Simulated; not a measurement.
# 1T-TaSTe monolayer in a perpendicular field, part 2 of 3

Aim: how the 1T-TaSTe monolayer screens a field along its normal, and what the field does to its bands. A positive field points along +c.

Plane-wave DFT, PBE-D4, built-in PAW.

So far. Step 2 (Relaxing the slab): The lattice constant a goes from 3.763 to 3.506 Å.

## 3. Atoms held, field 0, start network

A sawtooth potential applies the field, turning back in the middle of the vacuum. With the dipole correction the typed value is the field outside the slab. The induced dipole is small, so the SCF threshold is tight.

The cell differs from the one that the last finished run ended in (c 37.795 → 21.348 Å).

Input file input.yaml:

```yaml
crystal:
  lattice:
    - [3.5063270169, 0.0, 0.0]
    - [-1.7531635084, 3.0365682706, 0.0]
    - [0.0, 0.0, 21.3481534358]
  atoms:
    - { symbol: Te, position: [0.6666666667, 0.3333333333, 0.4215821301] }
    - { symbol: Ta, position: [0.0, 0.0, 0.5124921045] }
    - { symbol: S, position: [0.3333333333, 0.6666666667, 0.5784178699] }
kpoints:
  mp_grid: { grid: [12, 12, 1] }
  band_path:
    path: [[0, 0, 0], [0.5, 0, 0], [0.33333333, 0.33333333, 0], [0, 0, 0]]
    npoints: 16
hamiltonian:
  xc: pbe
  dispersion: d4
scf:
  occupations: { method: fermi_dirac, width: 0.02585 }
  convergence: { dr2_threshold: 1.0e-10 }
efield:
  axis: 3
  dipole_correction: true
  ramp_position: 0.97
  ramp_width: 0.06
  amplitude: 0
output:
  dos: { projected: true, e_range: [-6, 5] }
  bader: true
  write_potential: true
  write_density: true
  volumetric_format: npy
  elf: true
```

Command:

```sh
dft run input.yaml --threads 2 --pin off --max-ram 3072MiB --backend cpu --events-out ev --progress --plain --runs-dir out
```

Numbers of over 12 decimals in the logs are rounded to 6 here.

Output:

```text
[...]
Crystal: 3 atoms, lattice volume = 227.298 Å³
Basis set: ecut = 420 eV, 4433 PW (Γ)
Bands: 22, of which v1, the nominal top of the filled ones, is band 18 counted from 1 (17 counted from 0)
Symmetry: 6 space group operations
[...]
k-points: 19 of 144 (time reversal used)
[...]
SCF iter   1: F=—  HF=-17817.054573 eV  |F-HF|=—  |Δ(HF+E_count)|=         —  Δρ=2.09e-3  dr2=9.72e-2  ethr=1.77e-3  p=-0.086 e·Å  D=-6.85e-2 V/Å  ΔV_dip=1.46 eV  dr2_dipole=3.01e-2  V_vac-E_F(+/−)=5.34/3.88 eV  ⟨swp⟩=9.5  Hψ=2451  notcnv=0
efield: sawtooth ramp at fractional position 0.9700 (set: `efield.ramp_position`, or a place that a band, a saddle search or an elastic batch's reference lends), width 0.0600; the density the first Hamiltonian is built on has a dipole p = -0.086 e·Å; the dipole correction subtracts the counter field D = -6.85e-2 V/Å, which shifts the + side's vacuum level by +1.46 eV against the − side's; the planar-averaged density in the ramp window peaks in size at 1.5e-5 e/Å³
[...]
SCF iter   2: F=—  HF=-17817.048442 eV  |F-HF|=—  |Δ(HF+E_count)|=   6.13e-3  Δρ=8.95e-4  dr2=1.51e-2  ethr=2.78e-4  p=-0.062 e·Å  D=-4.90e-2 V/Å  ΔV_dip=1.05 eV  dr2_dipole=4.52e-3  V_vac-E_F(+/−)=5.02/3.97 eV  ⟨swp⟩=2.3  Hψ=656  notcnv=0  defer=1
[...]
SCF iter  12: F=-17817.046613 eV  HF=-17817.046613 eV  |F-HF|=1.09e-11  |Δ(HF+E_count)|=  3.64e-11  Δρ=7.95e-8  dr2=2.50e-11  ethr=1.00e-12  p=-0.049 e·Å  D=-3.88e-2 V/Å  ΔV_dip=0.83 eV  dr2_dipole=7.81e-12  V_vac-E_F(+/−)=4.91/4.08 eV  ⟨swp⟩=4.1  Hψ=1185  notcnv=0
SCF 1 converged in 12 iterations: F = -17817.046613 eV  dr2 = 2.50e-11
[...]
NSCF: frozen V_eff on 49 k-points
efield: sawtooth ramp at fractional position 0.9700 (kept from the solve that this one continues, or follows in the run), width 0.0600; the density the first Hamiltonian is built on has a dipole p = -0.049 e·Å; the dipole correction subtracts the counter field D = -3.88e-2 V/Å, which shifts the + side's vacuum level by +0.83 eV against the − side's; the planar-averaged density in the ramp window peaks in size at 5.2e-6 e/Å³
WARN: The output density's exchange-correlation potential varies sharply where the density is thin. Do not read a vacuum level from v_tot or v_xc, or from such a field of the output density. On a cell that repeats whose density bears no net charge and no dipole along the vacuum's axis use v_es (v_loc + v_h of the components); under efield.dipole_correction with no amplitude use v_es + v_field, which holds any externa [...]
SCF converged after 12 iterations
Free energy (F): -17817.046613 eV
[...]
Internal energy: -17817.037400 eV  (E = F + TS)
E sigma→0 (E₀):  -17817.042006 eV
Entropy (-TS):   -0.009213 eV (-3.071 meV/atom)
Fermi energy:    0.384565 eV
Dipole field:    D = -0.038802 V/Å  (p = -0.048740 e·Å, saw-weighted, corrected)
Work function:   Φ+ = 4.9064 eV   Φ− = 4.0781 eV
Levels:          The Fermi level and band energies are counted from a zero that moves with the ramp; work functions are not
[...]
--- Band table (eV; the first three rows and the last of 19) ---
  k-point 0: bands = [... 14 lower, -2.5687, 0.4444, 0.4444, 0.7507, 0.9548, 0.9548, 3.6703, 4.4115]
  k-point 1: bands = [... 14 lower, -2.3037, -0.3175, 0.0480, 0.5651, 1.3547, 1.3636, 3.8273, 3.9166]
  k-point 2: bands = [... 14 lower, -2.1180, -1.5386, -0.4056, 0.3255, 1.5439, 1.7922, 3.4114, 4.1854]
  k-point 18: bands = [... 14 lower, -3.2672, -3.0901, -2.7649, 1.3712, 1.5831, 1.6038, 4.0358, 4.6505]
--- Bader charges: 3 sites ---
  site symbol  charge [e]  shift [e]
     0     Te     -0.5630     0.0009
     1     Ta      1.5206     0.0035
     2      S     -0.9576     0.0026
  estimated error of the sums over rays = 6.9e-4 e
```

Run time: 40 s. Hardware: 2 threads of Arm Neoverse N1, shared host; peak memory 0.47 GiB; 78 s of CPU time.

This step gave:

| Item | Value |
| --- | --- |
| energy at zero smearing | -17817.0420 eV |
| work function, upper face | 4.906 eV |
| work function, lower face | 4.078 eV |
| dipole along the normal | -0.04874 e·Å |
| step between the vacuum levels | 0.8283 eV |

Running mean over a fixed 2.5 Å (it still follows the layers) of the planar mean; the ramp of the sawtooth is left out. Electron's electrostatic potential energy less the Fermi level against z:

```csv
z (Å),electron's electrostatic potential energy less the Fermi level (eV)
3.0,4.08
3.5,4.08
4.0,4.08
4.5,4.08
5.0,4.07
5.5,4.06
6.0,4.01
6.5,3.79
7.0,2.91
7.5,1.46
8.0,0.509
8.5,-1.08
9.0,-2.70
9.5,-4.76
10.0,-6.95
10.5,-8.74
11.0,-9.47
11.5,-9.63
12.0,-7.72
12.5,-4.12
13.0,-1.21
13.5,1.30
14.0,3.46
14.5,4.59
15.0,4.84
15.5,4.89
16.0,4.90
16.5,4.91
17.0,4.91
17.5,4.91
18.0,4.91
```

The density of states has structure finer than the step of the table below, so its rows give means over 0.2 eV, whole bins alone (the curve runs from -6 to 1.99 eV). Peaks (eV: height): -4.02: 9.53, -3.79: 8.57, -3.60: 7.36, -3.46: 6.49, -2.80: 6.99, 0.01: 6.19, 1.03: 6.00.

Density of states against energy, zero at the Fermi level; means over each step:

| energy (eV) | density of states (states/eV a cell) |
| --- | --- |
| -5.8 | 1.86 |
| -5.6 | 2.10 |
| -5.4 | 2.38 |
| -5.2 | 0.973 |
| -5.0 | 3.07 |
| -4.8 | 2.70 |
| -4.6 | 2.15 |
| -4.4 | 0.977 |
| -4.2 | 3.68 |
| -4.0 | 3.67 |
| -3.8 | 5.51 |
| -3.6 | 4.08 |
| -3.4 | 1.72 |
| -3.2 | 0.998 |
| -3.0 | 1.80 |
| -2.8 | 4.01 |
| -2.6 | 3.18 |
| -2.4 | 2.17 |
| -2.2 | 1.72 |
| -2.0 | 1.21 |
| -1.8 | 1.15 |
| -1.6 | 1.13 |
| -1.4 | 1.17 |
| -1.2 | 1.08 |
| -1.0 | 0.676 |
| -0.8 | 1.02 |
| -0.6 | 1.20 |
| -0.4 | 1.42 |
| -0.2 | 1.92 |
| 0.0 | 3.08 |
| 0.2 | 1.74 |
| 0.4 | 0.640 |
| 0.6 | 0.382 |
| 0.8 | 0.383 |
| 1.0 | 3.34 |
| 1.2 | 2.97 |
| 1.4 | 1.98 |
| 1.6 | 1.93 |
| 1.8 | 2.52 |

Projected DOS per atom over height of the atomic layer and energy from the Fermi level. Layers: Te Ta S from below.

Ten even steps from '0' (0.06 states/eV) to '9' (2.37 states/eV), each cell a mean:
```
180
150
381
000
020
171
030
020
110
210
210
311
613
612
101
269
347
112
324
314
223
122
```
Columns: height of the atomic layer (Å) from 9 to 12.3 (not evenly spaced); rows upwards: energy from the Fermi level (eV) from -5.96 to 1.96.

The electronic bands at the labelled points (eV, zero at the Fermi level):

```csv
point,band 14,band 15,band 16,band 17,band 18,band 19,band 20,band 21
Γ,-3.66,-2.95,0.06,0.06,0.37,0.57,0.57,3.29
halfway,-3.55,-3.50,-2.27,-1.06,-0.47,1.22,1.65,3.23
M,-4.03,-3.70,-2.80,-1.19,-0.96,2.12,2.31,3.06
halfway,-4.02,-3.86,-2.98,-2.80,0.05,1.76,1.95,3.26
K,-4.93,-3.65,-3.47,-3.15,0.99,1.20,1.22,3.65
halfway,-4.04,-3.40,-2.41,-1.95,0.02,0.94,1.97,2.95
Γ,-3.66,-2.95,0.06,0.06,0.37,0.57,0.57,3.29
```

Valence density in the ca plane at fractional y = 0.000, with atoms of Ta within 0.2 Å of it. It is the smooth field of the valence electrons, not physical close to the nuclei.

Ten steps, logarithmic in the rise over the least value, from '0' (0.0 e/Å³) to '9' (4.3 e/Å³), each cell a mean:
```
00000000000012233589998532100000000000000000
00000000000112334468886432110000000000000000
00000000000123444444554443210000000000000000
00000000001234555433344554310000000000000000
00000000001234555433334554320000000000000000
00000000000134454444444444310000000000000000
00000000000123344456765443210000000000000000
00000000000012333479997432100000000000000000
00000000000011233589998532100000000000000000
```
Columns run along c (16.0 Å, from fractional 0.17 to 0.92 of the cell), rows up along a (3.5 Å). Atoms in or near the plane, at fractional coordinates: Ta at (0.51, 0.00).

ELF in the ca plane at fractional y = 0.000, with atoms of Ta within 0.2 Å of it. It is the smooth field of the valence electrons, not physical close to the nuclei.

Ten even steps from '0' (0.00) to '9' (0.76), each cell a mean:
```
00000000000000000012323865951210000000000000
00000000000000001345653588633431000000000000
00000000000000135777775222257875210000000000
00000000000001368986677533589998520000000000
00000000000001369986677544689998531000000000
00000000000000247887776322479986410000000000
00000000000000013566764355335653100000000000
00000000000000000123433798842220000000000000
00000000000000000012223842861110000000000000
```
Columns run along c (16.0 Å, from fractional 0.09 to 0.84 of the cell), rows up along a (3.5 Å). Atoms in or near the plane, at fractional coordinates: Ta at (0.51, 0.00).

Electrostatic potential energy in the ca plane at fractional y = 0.000, with atoms of Ta within 0.2 Å of it. With pseudopotentials it is smooth inside the atoms' cores, unlike the true potential.

Ten even steps from '0' (-34 eV) to '9' (5 eV), each cell a mean:
```
99999999999999999999984000037999999999999999
99999999999999999998886300258999999999999999
99999999999999999887788755678899999999999999
99999999999999999875578888888889999999999999
99999999999999999864578888887789999999999999
99999999999999999876678877788899999999999999
99999999999999999988887532478999999999999999
99999999999999999999985100047999999999999999
99999999999999999999984000027999999999999999
```
Columns run along c (16.0 Å, from fractional 0.09 to 0.84 of the cell; values clipped at the 3rd and 97th percentile), rows up along a (3.5 Å). Atoms in or near the plane, at fractional coordinates: Ta at (0.51, 0.00).

The work function of the upper face is 4.91 eV.

## 4. Single point, field 0.1 V/Å

input.yaml, as its differences from that of step 3:

```diff
@@ -23,8 +23,6 @@
   dipole_correction: true
-  ramp_position: 0.97
-  ramp_width: 0.06
-  amplitude: 0
+  ramp_position: 0.9414
+  ramp_width: 0.1016
+  amplitude: 0.1
 output:
-  dos: { projected: true, e_range: [-6, 5] }
-  bader: true
   write_potential: true
@@ -32,2 +30 @@
   volumetric_format: npy
-  elf: true
```

Output:

```text
[...]
Crystal: 3 atoms, lattice volume = 227.298 Å³
Basis set: ecut = 420 eV, 4433 PW (Γ)
Bands: 22, of which v1, the nominal top of the filled ones, is band 18 counted from 1 (17 counted from 0)
Symmetry: 6 space group operations
[...]
k-points: 19 of 144 (time reversal used)
[...]
--- Band table (eV; the first three rows and the last of 19) ---
  k-point 0: bands = [... 14 lower, -2.5732, 0.4480, 0.4480, 0.7619, 0.9559, 0.9559, 3.5105, 4.4138]
  k-point 1: bands = [... 14 lower, -2.3073, -0.3154, 0.0503, 0.5720, 1.3568, 1.3694, 3.6626, 3.9108]
  k-point 2: bands = [... 14 lower, -2.1192, -1.5408, -0.4044, 0.3320, 1.5464, 1.7944, 3.4170, 4.0946]
  k-point 18: bands = [... 14 lower, -3.2634, -3.0761, -2.7723, 1.3699, 1.5870, 1.6047, 4.0376, 4.6587]
[key lines of the parts left out:]
SCF converged after 13 iterations
Free energy (F): -17817.043402 eV
Fermi energy:    0.387293 eV
Dipole field:    D = -0.012316 V/Å  (p = -0.015470 e·Å, saw-weighted, corrected)
```

Run time: 19 s. Hardware: 2 threads; peak memory 0.45 GiB; 37 s of CPU time.

The dipole is -0.0155 e·Å, 0.0333 e·Å from its value without field.

## 5. Single point, field -0.1 V/Å

input.yaml, as its differences from that of step 4:

```diff
@@ -25,3 +25,3 @@
   ramp_width: 0.1016
-  amplitude: 0.1
+  amplitude: -0.1
 output:
```

Output:

```text
[...]
Crystal: 3 atoms, lattice volume = 227.298 Å³
Basis set: ecut = 420 eV, 4433 PW (Γ)
Bands: 22, of which v1, the nominal top of the filled ones, is band 18 counted from 1 (17 counted from 0)
Symmetry: 6 space group operations
[...]
k-points: 19 of 144 (time reversal used)
[...]
--- Band table (eV; the first three rows and the last of 19) ---
  k-point 0: bands = [... 14 lower, -2.5524, 0.4528, 0.4528, 0.7511, 0.9656, 0.9656, 3.8068, 4.4211]
  k-point 1: bands = [... 14 lower, -2.2881, -0.3077, 0.0577, 0.5700, 1.3646, 1.3694, 3.8890, 4.0153]
  k-point 2: bands = [... 14 lower, -2.1050, -1.5245, -0.3948, 0.3309, 1.5529, 1.8020, 3.4139, 4.1945]
  k-point 18: bands = [... 14 lower, -3.2588, -3.0921, -2.7455, 1.3845, 1.5912, 1.6149, 4.0459, 4.6539]
[key lines of the parts left out:]
SCF converged after 13 iterations
Free energy (F): -17817.053148 eV
Fermi energy:    0.393751 eV
Dipole field:    D = -0.065246 V/Å  (p = -0.081957 e·Å, saw-weighted, corrected)
```

Run time: 19 s. Hardware: 2 threads; peak memory 0.45 GiB.

The dipole is -0.0820 e·Å, -0.0332 e·Å from its value without field.

## 6. Single point, field 0.2 V/Å

input.yaml, as its differences from that of step 5:

```diff
@@ -25,3 +25,3 @@
   ramp_width: 0.1016
-  amplitude: -0.1
+  amplitude: 0.2
 output:
```

Output:

```text
[...]
Crystal: 3 atoms, lattice volume = 227.298 Å³
Basis set: ecut = 420 eV, 4433 PW (Γ)
Bands: 22, of which v1, the nominal top of the filled ones, is band 18 counted from 1 (17 counted from 0)
Symmetry: 6 space group operations
[...]
k-points: 19 of 144 (time reversal used)
[...]
--- Band table (eV; the first three rows and the last of 19) ---
  k-point 0: bands = [... 14 lower, -2.5850, 0.4441, 0.4441, 0.7654, 0.9496, 0.9496, 3.2994, 4.1950]
  k-point 1: bands = [... 14 lower, -2.3184, -0.3207, 0.0451, 0.5714, 1.3514, 1.3674, 3.4391, 3.9066]
  k-point 2: bands = [... 14 lower, -2.1279, -1.5503, -0.4108, 0.3311, 1.5409, 1.7892, 3.4072, 3.8628]
  k-point 18: bands = [... 14 lower, -3.2671, -3.0695, -2.7871, 1.3611, 1.5834, 1.5981, 4.0319, 4.6592]
[key lines of the parts left out:]
SCF converged after 13 iterations
Free energy (F): -17817.043520 eV
Fermi energy:    0.382522 eV
Dipole field:    D = 0.014207 V/Å  (p = 0.017846 e·Å, saw-weighted, corrected)
```

Elapsed: 19 s, on 2 threads; peak memory 0.45 GiB.

The dipole is 0.0178 e·Å, 0.0666 e·Å from its value without field.

## 7. Single point, field -0.2 V/Å

input.yaml, as its differences from that of step 6:

```diff
@@ -25,3 +25,3 @@
   ramp_width: 0.1016
-  amplitude: 0.2
+  amplitude: -0.2
 output:
```

Output:

```text
[...]
Crystal: 3 atoms, lattice volume = 227.298 Å³
Basis set: ecut = 420 eV, 4433 PW (Γ)
Bands: 22, of which v1, the nominal top of the filled ones, is band 18 counted from 1 (17 counted from 0)
Symmetry: 6 space group operations
[...]
k-points: 19 of 144 (time reversal used)
[...]
--- Band table (eV; the first three rows and the last of 19) ---
  k-point 0: bands = [... 14 lower, -2.5435, 0.4538, 0.4538, 0.7437, 0.9690, 0.9690, 3.9017, 4.3691]
  k-point 1: bands = [... 14 lower, -2.2801, -0.3053, 0.0600, 0.5673, 1.3671, 1.3674, 3.8859, 4.1300]
  k-point 2: bands = [... 14 lower, -2.0994, -1.5177, -0.3914, 0.3288, 1.5540, 1.8043, 3.4056, 4.1962]
  k-point 18: bands = [... 14 lower, -3.2578, -3.1016, -2.7335, 1.3903, 1.5918, 1.6186, 4.0485, 4.6494]
[key lines of the parts left out:]
SCF converged after 13 iterations
Free energy (F): -17817.063004 eV
Fermi energy:    0.395459 eV
Dipole field:    D = -0.091672 V/Å  (p = -0.115152 e·Å, saw-weighted, corrected)
```

Wall time 19 s (2 threads); peak memory 0.45 GiB; 37 s of CPU time.

The dipole is -0.115 e·Å, -0.0664 e·Å from its value without field.

## 8. Single point, field 0.35 V/Å

input.yaml, as its differences from that of step 7:

```diff
@@ -23,6 +23,8 @@
   dipole_correction: true
-  ramp_position: 0.9414
-  ramp_width: 0.1016
-  amplitude: -0.2
+  ramp_position: 0.914
+  ramp_width: 0.1565
+  amplitude: 0.35
 output:
+  dos: { projected: true, e_range: [-6, 5] }
+  bader: true
   write_potential: true
@@ -30 +32,2 @@
   volumetric_format: npy
+  elf: true
```

Output:

```text
[...]
Crystal: 3 atoms, lattice volume = 227.298 Å³
Basis set: ecut = 420 eV, 4433 PW (Γ)
Bands: 22, of which v1, the nominal top of the filled ones, is band 18 counted from 1 (17 counted from 0)
Symmetry: 6 space group operations
[...]
k-points: 19 of 144 (time reversal used)
[...]
k-point 2: bands = [... 14 lower, -2.1432, -1.5669, -0.4225, 0.3273, 1.5293, 1.7790, 3.3078, 3.5401]
  k-point 18: bands = [... 14 lower, -3.2746, -3.0619, -2.8114, 1.3456, 1.5757, 1.5860, 4.0210, 4.6568]
--- Bader charges: 3 sites ---
  site symbol  charge [e]  shift [e]
     0     Te     -0.5826     0.0009
     1     Ta      1.5232     0.0035
     2      S     -0.9406     0.0026
  estimated error of the sums over rays = 6.4e-4 e
[key lines of the parts left out:]
SCF converged after 13 iterations
Free energy (F): -17817.049952 eV
Fermi energy:    0.373040 eV
Dipole field:    D = 0.054092 V/Å  (p = 0.067946 e·Å, saw-weighted, corrected)
```

Elapsed: 41 s, on 2 threads; peak memory 0.46 GiB.

The dipole is 0.0679 e·Å, 0.117 e·Å from its value without field.

## 9. Response, atoms held

This step: plane-wave DFT, PBE-D4, built-in PAW; response to a field along the normal, atoms held.

The dipoles give the slope, and the difference of two potentials shows where the field is screened.

Numbers from this step:

| Quantity | Value |
| --- | --- |
| equivalent conductor thickness p/(ε₀AE) | 5.650 Å |
| distance between the outer atoms | 3.348 Å |

The dipole of the cell by applied field:

```csv
applied field (V/Å),dipole of the cell (e·Å)
-0.200,-0.115
-0.100,-0.0820
0.000,-0.0487
0.100,-0.0155
0.200,0.0178
0.350,0.0679
```

Local field over the applied field, running mean. From the potentials at -0.1 and 0.1 V/Å; running mean over 2.5 Å. Local field over applied field against z:

z (Å), local field over applied field and a bar:
```
      4.5      0.997 ##############################
      5.0      0.991 ##############################
      5.5      0.975 #############################
      6.0      0.937 ############################
      6.5      0.854 ##########################
      7.0      0.714 #####################
      7.5      0.542 ################
      8.0      0.365 ##########
      8.5      0.201 #####
      9.0      0.083 ##
      9.5      0.041 
     10.0      0.034 
     10.5      0.030 
     11.0      0.042 
     11.5      0.068 #
     12.0      0.112 ###
     12.5      0.221 ######
     13.0      0.387 ###########
     13.5      0.566 #################
     14.0      0.738 ######################
     14.5      0.876 ##########################
     15.0      0.952 #############################
     15.5      0.983 ##############################
     16.0      0.995 ##############################
     16.5      0.998 ##############################
     17.0      0.999 ##############################
```

Electrons, planar mean, per unit field. Induced electron density against z:

```csv
z (Å),induced electron density (e/Å³ per V/Å)
4.00,4.4e-6
4.30,8.6e-6
4.74,2.3e-5
5.04,4.4e-5
5.49,1.1e-4
5.78,2.0e-4
6.23,4.8e-4
6.52,8.1e-4
6.82,0.00135
7.26,0.00255
7.56,0.00334
8.01,0.00310
8.30,0.00162
8.75,7.6e-4
9.04,6.3e-4
9.34,5.2e-4
9.78,1.6e-5
10.08,-0.00109
10.53,-9.2e-4
10.82,6.2e-4
11.27,7.8e-4
11.56,1.4e-5
12.01,-8.8e-4
12.30,-6.4e-4
12.60,-0.00114
13.05,-0.00351
13.34,-0.00373
13.79,-0.00235
14.08,-0.00142
14.53,-5.9e-4
14.83,-3.2e-4
15.12,-1.6e-4
15.57,-5.9e-5
15.86,-3.0e-5
16.31,-1.0e-5
16.60,-5.0e-6
17.05,-1.7e-6
17.35,-8.5e-7
```

By hand: between -0.1 and 0.1 V/Å the dipole changes by 0.06649 e·Å, a slope of 0.3324 e·Å²/V. A perfect conductor of thickness t has p = ε₀AEt, so t = 180.95 × 0.3324 / 10.647 = 5.65 Å (e/ε₀ = 180.95 V·Å, A in Å²).

The induced dipole is that of a conductor 5.65 Å thick.

[end of part 2 of 3]

[Logs are printed without paths, hosts, clocks, repeated set-up lines and the standing remarks that a program may print on its own settings, such as how far it seeks lower states.]

[Hosts, paths, dates, database ids (printed as entryN), source tags and the programs' standing remarks are cut or masked in the printed files.]

[Maps of the electrostatic potential energy from the program leave out the sawtooth potential of an applied field or a dipole correction, so their vacuum need not be flat; planar profiles and work functions include it.]

[The density of states shown here was stored with 400 of the rows of the run's finer table, so its peaks can read low, often by over a quarter, or be missed, and its means over a window can be off by a tenth or more.]
